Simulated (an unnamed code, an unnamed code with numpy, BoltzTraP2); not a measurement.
# KCuBr2 (invented, CuAu-ordered zincblende type): band edges, effective masses and transport, part 3 of 3

Aim: where do the bands of KCuBr2 (invented, CuAu-ordered zincblende type) have their extrema, how heavy are electrons and holes, and what Seebeck coefficient follows?

unnamed code; DFT PBEsol, scalar-relativistic, plane waves, PAW.

So far. Step 6 (Bands over the whole zone): The path shows an indirect gap of 1.21 eV (valence top between M and Γ, conduction bottom at Γ). The least direct gap is 1.26 eV. Step 9 (Effective masses): The refined gap is 1.209 eV, 41 meV under the value on the ground-state mesh, which misses an extremum.

### Step 10. Boltzmann transport at constant relaxation time

Boltzmann transport with one relaxation time: doping only moves the chemical potential, and τ drops out of the Seebeck and Hall coefficients.

This step: DFT PBEsol, scalar-relativistic, plane waves, PAW (unnamed code with numpy post-processing).

Numbers from this step:

* hole density-of-states mass at 300 K: 8.69 m_e, all valleys
* electron density-of-states mass at 300 K: 0.323 m_e, all valleys; rough where light
* gap used: 1.209 eV

Rigid bands, constant relaxation time; rows that the mesh does not resolve are left out; y agrees with x. Transport, by row, the first 40 of 47 rows:

| T (K) | doping (cm^-3, + holes) | mu - E_VBM (eV) | S x (uV/K) | S z (uV/K) | sigma/tau x (1/(Ω m s)) | sigma/tau z (1/(Ω m s)) | kappa_e/tau x (W/(m K s)) | kappa_e/tau z (W/(m K s)) | S² sigma/tau x (W/(m K² s)) | S² sigma/tau z (W/(m K² s)) | R_H, B along z (cm³/C) | Lorenz number (1e-8 V²/K²) | conductivity mass (m_e) | minority/majority carriers | mean S with tau ~ 1/DOS (uV/K) |
| --- | --- | --- | --- | --- | --- | --- | --- | --- | --- | --- | --- | --- | --- | --- | --- |
| 300 | -1.00e21 | 2.048 | -12.4 | -12.1 | 5.15e19 | 4.86e19 | 3.76e14 | 3.56e14 | 7.90e9 | 7.18e9 | -0.00588 | 2.44 | 0.558 | 2.50e-35 | -2 |
| 300 | -3.00e20 | 1.641 | -24.3 | -25.1 | 1.98e19 | 1.87e19 | 1.43e14 | 1.36e14 | 1.17e10 | 1.18e10 | -0.0205 | 2.41 | 0.434 | 5.80e-28 | -10.8 |
| 300 | -1.00e20 | 1.431 | -47.1 | -48.4 | 7.62e18 | 6.95e18 | 5.34e13 | 4.90e13 | 1.69e10 | 1.63e10 | -0.0622 | 2.34 | 0.381 | 5.80e-24 | -25.2 |
| 300 | -3.00e19 | 1.308 | -95.8 | -96.3 | 2.48e18 | 2.24e18 | 1.60e13 | 1.46e13 | 2.28e10 | 2.08e10 | -0.208 | 2.16 | 0.352 | 2.20e-21 | -61.3 |
| 300 | -1.00e19 | 1.247 | -164.6 | -164.2 | 8.55e17 | 7.73e17 | 5.11e12 | 4.65e12 | 2.32e10 | 2.08e10 | -0.625 | 2 | 0.34 | 7.20e-20 | -119.6 |
| 300 | -3.00e18 | 1.203 | -257.1 | -256.7 | 2.60e17 | 2.36e17 | 1.48e12 | 1.34e12 | 1.72e10 | 1.55e10 | -2.08 | 1.9 | 0.335 | 1.30e-18 | -206.3 |
| 300 | -1.00e18 | 1.171 | -348.3 | -348 | 8.71e16 | 7.89e16 | 4.87e11 | 4.40e11 | 1.06e10 | 9.55e9 | -6.26 | 1.86 | 0.334 | 1.40e-17 | -295.4 |
| 300 | -1.00e17 | 1.11 | -545.1 | -544.9 | 8.73e15 | 7.90e15 | 4.84e10 | 4.37e10 | 2.59e9 | 2.35e9 | -62.6 | 1.85 | 0.333 | 1.50e-15 | -491.1 |
| 300 | 1.00e17 | 0.2267 | 959.5 | 869.8 | 8.97e14 | 1.26e14 | 5.18e9 | 2.49e8 | 8.25e8 | 94900000 | 49.5 | 1.84 | 4.41 | 1.50e-15 | 882.5 |
| 300 | 1.00e18 | 0.1672 | 761.1 | 671.3 | 8.96e15 | 1.25e15 | 5.18e10 | 2.49e9 | 5.19e9 | 5.65e8 | 4.95 | 1.84 | 4.41 | 1.50e-17 | 684.1 |
| 300 | 3.00e18 | 0.1387 | 666.5 | 576.7 | 2.69e16 | 3.76e15 | 1.55e11 | 7.48e9 | 1.19e10 | 1.25e9 | 1.65 | 1.84 | 4.41 | 1.60e-18 | 589.5 |
| 300 | 1.00e19 | 0.1075 | 562.9 | 472.9 | 8.95e16 | 1.25e16 | 5.18e11 | 2.49e10 | 2.84e10 | 2.79e9 | 0.494 | 1.85 | 4.42 | 1.50e-19 | 486.1 |
| 300 | 3.00e19 | 0.0789 | 468.9 | 378.3 | 2.68e17 | 3.70e16 | 1.55e12 | 7.46e10 | 5.88e10 | 5.29e9 | 0.164 | 1.85 | 4.43 | 1.60e-20 | 392.3 |
| 300 | 1.00e20 | 0.047 | 367.2 | 274.7 | 8.81e17 | 1.18e17 | 5.14e12 | 2.47e11 | 1.19e11 | 8.90e9 | 0.0487 | 1.87 | 4.5 | 1.40e-21 | 291.7 |
| 300 | 3.00e20 | 0.0163 | 278 | 180.6 | 2.56e18 | 3.14e17 | 1.52e13 | 7.28e11 | 1.98e11 | 1.02e10 | 0.0157 | 1.91 | 4.67 | 1.40e-22 | 205.8 |
| 300 | 1.00e21 | -0.0224 | 190.4 | 80.7 | 7.88e18 | 7.05e17 | 4.85e13 | 2.37e12 | 2.86e11 | 4.59e9 | 0.00433 | 2.01 | 5.13 | 9.60e-24 | 131.6 |
| 600 | -1.00e21 | 2.044 | -25 | -24.6 | 5.12e19 | 4.85e19 | 7.40e14 | 7.01e14 | 3.20e10 | 2.93e10 | -0.00588 | 2.41 | 0.56 | 1.30e-17 | -4.4 |
| 600 | -3.00e20 | 1.635 | -48.5 | -49.9 | 1.96e19 | 1.85e19 | 2.74e14 | 2.58e14 | 4.62e10 | 4.62e10 | -0.0205 | 2.33 | 0.439 | 1.20e-13 | -21.9 |
| 600 | -1.00e20 | 1.42 | -90.6 | -92.7 | 7.45e18 | 6.84e18 | 9.67e13 | 8.97e13 | 6.12e10 | 5.88e10 | -0.0623 | 2.17 | 0.389 | 2.30e-11 | -53.9 |
| 600 | -3.00e19 | 1.286 | -163.8 | -165.1 | 2.39e18 | 2.17e18 | 2.84e13 | 2.62e13 | 6.42e10 | 5.92e10 | -0.208 | 1.99 | 0.364 | 1.00e-9 | -116.6 |
| 600 | -1.00e19 | 1.205 | -247.2 | -248.1 | 8.17e17 | 7.40e17 | 9.25e12 | 8.52e12 | 4.99e10 | 4.56e10 | -0.625 | 1.9 | 0.356 | 1.50e-8 | -194.9 |
| 600 | -3.00e18 | 1.134 | -346.6 | -347.4 | 2.47e17 | 2.24e17 | 2.74e12 | 2.52e12 | 2.97e10 | 2.70e10 | -2.09 | 1.86 | 0.353 | 2.00e-7 | -292 |
| 600 | -1.00e18 | 1.075 | -440 | -440.7 | 8.27e16 | 7.49e16 | 9.11e11 | 8.38e11 | 1.60e10 | 1.45e10 | -6.26 | 1.85 | 0.352 | 1.80e-6 | -384.7 |
| 600 | -1.00e17 | 0.9545 | -637.7 | -638.5 | 8.28e15 | 7.50e15 | 9.15e10 | 8.37e10 | 3.37e9 | 3.06e9 | -62.6 | 1.85 | 0.352 | 1.90e-4 | -582.2 |
| 600 | 1.00e17 | 0.5111 | 1050 | 888.7 | 7.73e14 | 4.98e13 | 1.26e10 | 4.76e9 | 8.52e8 | 39300000 | 33.7 | 3.14 | 5.3 | 1.90e-4 | 384.5 |
| 600 | 1.00e18 | 0.3921 | 856.6 | 756 | 7.71e15 | 4.84e14 | 7.13e10 | 2.99e9 | 5.66e9 | 2.77e8 | 3.52 | 1.52 | 5.32 | 1.90e-6 | 810.9 |
| 600 | 3.00e18 | 0.3353 | 762 | 661.9 | 2.31e16 | 1.45e15 | 2.12e11 | 7.74e9 | 1.34e10 | 6.36e8 | 1.17 | 1.51 | 5.32 | 2.10e-7 | 723.7 |
| 600 | 1.00e19 | 0.2729 | 658.3 | 558.3 | 7.71e16 | 4.83e15 | 7.07e11 | 2.53e10 | 3.34e10 | 1.50e9 | 0.352 | 1.51 | 5.32 | 1.90e-8 | 621 |
| 600 | 3.00e19 | 0.216 | 563.7 | 463.8 | 2.31e17 | 1.44e16 | 2.12e12 | 7.58e10 | 7.34e10 | 3.10e9 | 0.117 | 1.51 | 5.32 | 2.10e-9 | 526.7 |
| 600 | 1.00e20 | 0.1531 | 460.3 | 360.4 | 7.69e17 | 4.71e16 | 7.05e12 | 2.52e11 | 1.63e11 | 6.12e9 | 0.0349 | 1.51 | 5.33 | 1.90e-10 | 424.2 |
| 600 | 3.00e20 | 0.0946 | 366.6 | 266.9 | 2.30e18 | 1.34e17 | 2.11e13 | 7.53e11 | 3.09e11 | 9.57e9 | 0.0114 | 1.51 | 5.37 | 2.00e-11 | 333 |
| 600 | 1.00e21 | 0.0263 | 265.8 | 168.1 | 7.55e18 | 3.78e17 | 6.93e13 | 2.46e12 | 5.33e11 | 1.07e10 | 0.00322 | 1.52 | 5.46 | 1.60e-12 | 240.1 |
| 900 | -3.00e20 | 1.623 | -72 | -73.4 | 1.93e19 | 1.82e19 | 3.88e14 | 3.64e14 | 1.00e11 | 9.83e10 | -0.0206 | 2.23 | 0.446 | 9.40e-9 | -34.7 |
| 900 | -1.00e20 | 1.401 | -127.5 | -129.9 | 7.23e18 | 6.68e18 | 1.33e14 | 1.24e14 | 1.18e11 | 1.13e11 | -0.0624 | 2.05 | 0.4 | 5.00e-7 | -81.8 |
| 900 | -3.00e19 | 1.248 | -211.6 | -213.8 | 2.30e18 | 2.10e18 | 3.94e13 | 3.66e13 | 1.03e11 | 9.59e10 | -0.209 | 1.92 | 0.379 | 1.20e-5 | -158.9 |
| 900 | -1.00e19 | 1.144 | -299.6 | -301.6 | 7.80e17 | 7.11e17 | 1.30e13 | 1.21e13 | 7.00e10 | 6.47e10 | -0.627 | 1.87 | 0.372 | 1.40e-4 | -244.1 |
| 900 | -3.00e18 | 1.044 | -400.6 | -402.7 | 2.36e17 | 2.15e17 | 3.98e12 | 3.62e12 | 3.79e10 | 3.49e10 | -2.09 | 1.87 | 0.37 | 0.0016 | -344.1 |
| 900 | -1.00e18 | 0.9576 | -491.3 | -495.4 | 7.99e16 | 7.28e16 | 1.61e12 | 1.23e12 | 1.93e10 | 1.79e10 | -6.16 | 2.13 | 0.369 | 0.015 | -436.5 |
| 900 | -1.00e17 | 0.8243 | -569.5 | -639.3 | 1.51e16 | 1.32e16 | 1.86e12 | 2.83e11 | 4.89e9 | 5.40e9 | -31.3 | 10.2 | - | 0.46 | -582.9 |
| 900 | 1.00e17 | 0.7634 | -412.4 | -695 | 7.96e15 | 6.08e15 | 3.19e12 | 2.36e11 | 1.35e9 | 2.94e9 | -51.1 | 33.4 | - | 0.46 | -649.6 |

Mean of the diagonal. Seebeck coefficient against p-type doping:

| p-type doping (cm^-3) | 300 K (μV/K) | 600 K (μV/K) | 900 K (μV/K) |
| --- | --- | --- | --- |
| 1.0e17 | 930 | 996 | -507 |
| 1.0e18 | 731 | 823 | 265 |
| 3.0e18 | 636 | 729 | 584 |
| 1.0e19 | 533 | 625 | 641 |
| 3.0e19 | 439 | 530 | 566 |
| 1.0e20 | 336 | 427 | 464 |
| 3.0e20 | 246 | 333 | 370 |
| 1.0e21 | 154 | 233 | 268 |

The density of states has structure finer than the step of the table below, so its rows give means over 0.2 eV, whole bins alone (the curve runs from -1.5 to 2.7 eV). Peaks (eV: height): -1.08: 27.1, -0.92: 15.3, -0.86: 15.8, -0.70: 9.74, -0.58: 13.0, -0.16: 10.4.

Table of density of states by energy, zero at the valence-band maximum; means over each step:

| energy (eV) | density of states (states/eV/cell) |
| --- | --- |
| -1.4 | 0 |
| -1.2 | 0.488 |
| -1.0 | 15.6 |
| -0.8 | 8.30 |
| -0.6 | 8.66 |
| -0.4 | 6.18 |
| -0.2 | 7.96 |
| 0.0 | 2.79 |
| 0.2 | 0 |
| 0.4 | 0 |
| 0.6 | 0 |
| 0.8 | 0 |
| 1.0 | 0 |
| 1.2 | 0.0148 |
| 1.4 | 0.0817 |
| 1.6 | 0.139 |
| 1.8 | 0.202 |
| 2.0 | 0.274 |
| 2.2 | 0.363 |
| 2.4 | 0.479 |
| 2.6 | 0.750 |

The hot, lightly doped rows show conduction by both carriers. Its onset is set by the gap, which a semilocal level does not get right.

Settings: bands on 14×14×10 points, 1379 star functions (5 a point), sums on 88×88×55; no shift of the gap.

The thermal density-of-states mass of electrons, 0.32 mₑ, agrees with 0.32 mₑ from the curvature and the valley count.

### Step 11. BoltzTraP2

BoltzTraP2 reads the same dense bands, as an independent check.

This step: DFT PBEsol, scalar-relativistic, plane waves, PAW; rigid bands, constant relaxation time (BoltzTraP2 26.3.1).

Started as:

```console
$ btp2 -vv -n 2 interpolate -m 5 -e -0.1 -E 0.1 boltztrap.boltztrap
$ btp2 -vv -n 2 integrate interpolation.bt2 200:900:200
```

Numbers of over 12 decimals in the logs are rounded to 6 here.

What it wrote:

```text
[... loader messages cut ...]
INFO    │ successfully loaded a VASP calculation
INFO    │ Fermi energy: 0.165382
INFO    │ Number of independent second-order linear response tensors: 2
INFO    │ Nvalence (before BANDANA) = 42.0
INFO    │ BANDANA output
INFO    │ 16 0.102472 0.107972 True
INFO    │ 17 0.103302 0.115251 True
INFO    │ 18 0.103302 0.140380 True
INFO    │ 19 0.118535 0.141261 True
INFO    │ 20 0.121916 0.143159 True
INFO    │ 21 0.187602 0.300940 True
INFO    │ 22 0.252914 0.317842 True
INFO    │ Nvalence (after BANDANA chops off low and high lying bands) = 10.0
INFO    │ there are 216 irreducible k points in the input
INFO    │ 1080 irreducible k points have been requested
INFO    │ 16 unique rotations
INFO    │ 17280 total k points in the sphere
INFO    │ 1306 irreducible k points have been generated
INFO    │ the interpolation took 0.147 s
INFO    │ about to save the results to <dir>
INFO    │ saving the results took 0.0459 s
INFO    │ successfully loaded a BT2 calculation
INFO    │ Fermi energy: 0.165382
INFO    │ sucessfully loaded interpolation.bt2
INFO    │ rebuilding the bands took 0.217 s
INFO    │ computing the DOS took 0.117 s
INFO    │ smoothing the DOS took 0.000727 s
INFO    │ Temperatures: [200. 400. 600. 800.]
INFO    │ Fermi level from DFT: 0.165382
INFO    │ Refined Fermi level: 0.165443
INFO    │ Intrinsic chemical potential for each T: [0.16544282 0.16544282 0.16544282 0.16544282]
INFO    │ Chemical potentials: [0.12572672 0.12604318 0.12635964 0.12667611 0.12699257 0.12730903
INFO    │  ...
INFO    │ computing the FD moments took 0.178 s
INFO    │ trace output file: interpolation.trace
INFO    │ conductivity/seebeck output file: interpolation.condtens
INFO    │ Hall coefficient output file: interpolation.halltens
INFO    │ JSON output file: interpolation.btj
```

Wall time 4 s (2 threads of Arm Neoverse V2, shared host); peak memory 0.63 GiB.

Resolved: 1.6 or more steps of the interpolation mesh to the thermal or Fermi wavevector, and some 400 points in the thermal shell; interpolated between the rows of .condtens and .halltens to the stated doping; y agrees with x. Transport, by row, the first 40 of 48 rows:

| T (K) | doping (cm^-3, + holes) | mu - E_VBM (eV) | S x (uV/K) | S z (uV/K) | sigma/tau x (1/(Ω m s)) | sigma/tau z (1/(Ω m s)) | kappa_e/tau x (W/(m K s)) | kappa_e/tau z (W/(m K s)) | R_H xyz, B along z (cm³/C) | resolved by the mesh |
| --- | --- | --- | --- | --- | --- | --- | --- | --- | --- | --- |
| 200 | -1.00e21 | 2.05 | -5 | -14.6 | 5.50e19 | 5.04e19 | 2.33e14 | 2.27e14 | -0.00573 | no |
| 200 | -3.00e20 | 1.642 | -14.5 | -11.4 | 2.10e19 | 1.89e19 | 9.06e13 | 9.27e13 | -0.0194 | no |
| 200 | -1.00e20 | 1.432 | -29.9 | -31.3 | 7.63e18 | 6.73e18 | 3.56e13 | 3.20e13 | -0.0617 | no |
| 200 | -3.00e19 | 1.311 | -46.6 | -54.9 | 2.49e18 | 2.24e18 | 1.16e13 | 1.05e13 | -0.209 | no |
| 200 | -1.00e19 | 1.256 | -126.5 | -129.2 | 8.81e17 | 7.58e17 | 3.79e12 | 3.37e12 | -0.614 | no |
| 200 | -1.00e18 | 1.197 | -297.7 | -298.6 | 9.61e16 | 8.22e16 | 3.32e11 | 2.93e11 | -5.77 | no |
| 200 | 1.00e18 | 0.0993 | 690.3 | 629.2 | 1.07e16 | 2.13e15 | 4.01e10 | 2.92e9 | 5.4 | yes |
| 200 | 1.00e19 | 0.0594 | 492.6 | 430.9 | 1.06e17 | 2.12e16 | 4.02e11 | 2.90e10 | 0.538 | yes |
| 200 | 3.00e19 | 0.0402 | 399.3 | 336.5 | 3.17e17 | 6.23e16 | 1.20e12 | 8.57e10 | 0.178 | yes |
| 200 | 1.00e20 | 0.0182 | 299.9 | 233.5 | 1.03e18 | 1.95e17 | 3.95e12 | 2.73e11 | 0.0526 | yes |
| 200 | 3.00e20 | -0.0038 | 215.7 | 140 | 2.88e18 | 4.94e17 | 1.15e13 | 7.37e11 | 0.0169 | yes |
| 200 | 1.00e21 | -0.0337 | 139.3 | 38 | 8.19e18 | 9.47e17 | 3.59e13 | 2.00e12 | 0.00467 | yes |
| 400 | -1.00e21 | 2.047 | -16.8 | -19 | 5.18e19 | 4.88e19 | 4.93e14 | 4.71e14 | -0.00588 | yes |
| 400 | -3.00e20 | 1.639 | -32.2 | -31.3 | 1.98e19 | 1.86e19 | 1.85e14 | 1.76e14 | -0.0206 | no |
| 400 | -1.00e20 | 1.428 | -62.1 | -64.9 | 7.56e18 | 6.80e18 | 6.97e13 | 6.50e13 | -0.0623 | no |
| 400 | -3.00e19 | 1.302 | -120.2 | -122.5 | 2.45e18 | 2.22e18 | 2.09e13 | 1.84e13 | -0.208 | no |
| 400 | -1.00e19 | 1.236 | -196 | -200.1 | 8.61e17 | 7.61e17 | 6.57e12 | 5.84e12 | -0.611 | no |
| 400 | -1.00e18 | 1.143 | -384.9 | -388.8 | 8.86e16 | 7.75e16 | 6.36e11 | 5.68e11 | -6.03 | no |
| 400 | 1.00e18 | 0.2397 | 806.5 | 705.7 | 8.23e15 | 8.32e14 | 5.96e10 | 2.58e9 | 4.4 | yes |
| 400 | 1.00e19 | 0.1602 | 608.4 | 507.3 | 8.22e16 | 8.28e15 | 5.99e11 | 2.59e10 | 0.439 | yes |
| 400 | 3.00e19 | 0.1221 | 514.1 | 412.8 | 2.46e17 | 2.46e16 | 1.80e12 | 7.75e10 | 0.146 | yes |
| 400 | 1.00e20 | 0.0799 | 411.4 | 309.4 | 8.16e17 | 7.95e16 | 5.96e12 | 2.58e11 | 0.0434 | yes |
| 400 | 3.00e20 | 0.0401 | 319.8 | 215.8 | 2.41e18 | 2.18e17 | 1.77e13 | 7.71e11 | 0.0141 | yes |
| 400 | 1.00e21 | -0.0082 | 225.1 | 117.7 | 7.73e18 | 5.48e17 | 5.72e13 | 2.54e12 | 0.0039 | yes |
| 600 | -1.00e21 | 2.044 | -25 | -25 | 5.13e19 | 4.85e19 | 7.38e14 | 7.01e14 | -0.00588 | yes |
| 600 | -3.00e20 | 1.635 | -48.7 | -49.2 | 1.95e19 | 1.84e19 | 2.74e14 | 2.59e14 | -0.0207 | yes |
| 600 | -1.00e20 | 1.42 | -90.5 | -93.3 | 7.46e18 | 6.81e18 | 9.64e13 | 8.98e13 | -0.0622 | no |
| 600 | -3.00e19 | 1.285 | -163.4 | -165.2 | 2.40e18 | 2.17e18 | 2.86e13 | 2.60e13 | -0.208 | no |
| 600 | -1.00e19 | 1.205 | -246.1 | -249.2 | 8.26e17 | 7.40e17 | 9.33e12 | 8.40e12 | -0.618 | yes |
| 600 | -1.00e18 | 1.075 | -438.8 | -442.2 | 8.41e16 | 7.49e16 | 9.18e11 | 8.25e11 | -6.14 | yes |
| 600 | 1.00e18 | 0.3921 | 856.5 | 756.6 | 7.70e15 | 4.83e14 | 7.07e10 | 2.76e9 | 3.52 | yes |
| 600 | 1.00e19 | 0.273 | 658.2 | 558.6 | 7.70e16 | 4.81e15 | 7.06e11 | 2.52e10 | 0.351 | yes |
| 600 | 3.00e19 | 0.216 | 563.7 | 464.1 | 2.31e17 | 1.44e16 | 2.12e12 | 7.57e10 | 0.117 | yes |
| 600 | 1.00e20 | 0.1532 | 460.3 | 360.7 | 7.69e17 | 4.70e16 | 7.05e12 | 2.52e11 | 0.0348 | yes |
| 600 | 3.00e20 | 0.0946 | 366.6 | 267.3 | 2.30e18 | 1.34e17 | 2.11e13 | 7.52e11 | 0.0114 | yes |
| 600 | 1.00e21 | 0.0263 | 265.7 | 168.4 | 7.55e18 | 3.78e17 | 6.93e13 | 2.45e12 | 0.00322 | yes |
| 800 | -1.00e21 | 2.039 | -33.4 | -32.6 | 5.09e19 | 4.83e19 | 9.71e14 | 9.14e14 | -0.00589 | yes |
| 800 | -3.00e20 | 1.628 | -64.4 | -65.5 | 1.93e19 | 1.83e19 | 3.53e14 | 3.32e14 | -0.0207 | yes |
| 800 | -1.00e20 | 1.408 | -115.5 | -118.4 | 7.31e18 | 6.73e18 | 1.21e14 | 1.13e14 | -0.0623 | yes |
| 800 | -3.00e19 | 1.262 | -196.8 | -199.3 | 2.34e18 | 2.12e18 | 3.59e13 | 3.31e13 | -0.208 | yes |

Where its mesh resolves the carriers it lies within 1 µV/K of the own sums, in the mean over directions.

### Step 12. Transport again, with the gap or the interpolation changed

Another number of star functions tests whether the interpolation has settled.

This step: DFT PBEsol, scalar-relativistic, plane waves, PAW (unnamed code with numpy post-processing).

Mean of the diagonal. Seebeck coefficient against n-type doping:

| n-type doping (cm^-3) | 300 K (μV/K) | 600 K (μV/K) | 900 K (μV/K) |
| --- | --- | --- | --- |
| 1.0e17 | -545 | -638 | -593 |
| 1.0e18 | -348 | -440 | -493 |
| 3.0e18 | -257 | -347 | -401 |
| 1.0e19 | -165 | -248 | -300 |
| 3.0e19 | -95.9 | -164 | -212 |
| 1.0e20 | -47.7 | -91.3 | -128 |
| 3.0e20 | -24.7 | -49 | -72.5 |
| 1.0e21 | -12.5 | -24.9 | - |

Mean of the diagonal. The Seebeck coefficient by p-type doping:

| p-type doping (cm^-3) | 300 K (μV/K) | 600 K (μV/K) | 900 K (μV/K) |
| --- | --- | --- | --- |
| 1.0e17 | 930 | 996 | -507 |
| 1.0e18 | 731 | 823 | 265 |
| 3.0e18 | 637 | 729 | 584 |
| 1.0e19 | 533 | 625 | 641 |
| 3.0e19 | 439 | 530 | 566 |
| 1.0e20 | 336 | 427 | 464 |
| 3.0e20 | 246 | 333 | 370 |
| 1.0e21 | 154 | 233 | 268 |

The hot, lightly doped rows show conduction by both carriers. Its onset is set by the gap, which a semilocal level does not get right.

Settings: bands on 14×14×10 points, 3174 star functions (12 a point), sums on 112×112×72; no shift of the gap.

For p-type 1e18 cm⁻³ at 900 K the Seebeck coefficient goes from 265 to 265 µV/K.

### Step 13. Summary of results

| Property | Result |
| --- | --- |
| gap | 1.209 eV, indirect |
| valence-band maximum | Γ–M at 0.16 |
| conduction-band minimum | Γ |
| electron masses (mₑ) | 0.305, 0.305, 0.342 |
| hole masses (mₑ) | 1.72, 1.81, 4.05 |
| hole valleys | 4 |
| Seebeck coefficient at 300 K, n-type 1e19 cm⁻³ (x, y, z) | -165, -165, -164 µV/K |
| Seebeck coefficient at 300 K, p-type 1e19 cm⁻³ (x, y, z) | 563, 563, 473 µV/K |

**Reading.** KCuBr2 (invented, CuAu-ordered zincblende type) has an indirect gap of 1.21 eV at this level, from Γ–M at 0.16 to Γ, with conductivity masses of 0.32 mₑ (from the curvature) for electrons and 2.2 mₑ for holes. The conduction valley is nearly isotropic. At 1e20 cm⁻³ and 300 K the power factor over τ is larger for holes, by a factor of 4.9; equal relaxation times are assumed, which favours heavy bands. At low doping and high temperature, carriers excited across this gap cut the Seebeck coefficient and raise the Lorenz number. BoltzTraP2 and the finer own interpolation differ by 0 µV/K in the median over 10 shared points, 0 at most. Between 1e17 and 1e18 cm⁻³ the Seebeck coefficient of holes falls by 198 µV/K, the (k/e) ln 10 = 198 µV/K a decade of a non-degenerate gas. Holes this heavy tend to trap themselves as small polarons, for which band transport fails. Semilocal functionals usually give gaps that are too small, and light masses that are too light along with them. Spin–orbit coupling is left out, which can shift and split bands of the heavier elements. The structure was built on a prototype and is not known to exist; its stability against other structures was not tested.

[Launcher and loader lines and one remark on files are left out of these logs.]

[Logs are printed without paths, hosts, clocks, repeated set-up lines and the standing remarks that a program may print on its own settings, such as how far it seeks lower states.]

[Hosts, paths, dates, database ids (printed as entryN), source tags and the programs' standing remarks are cut or masked in the printed files.]
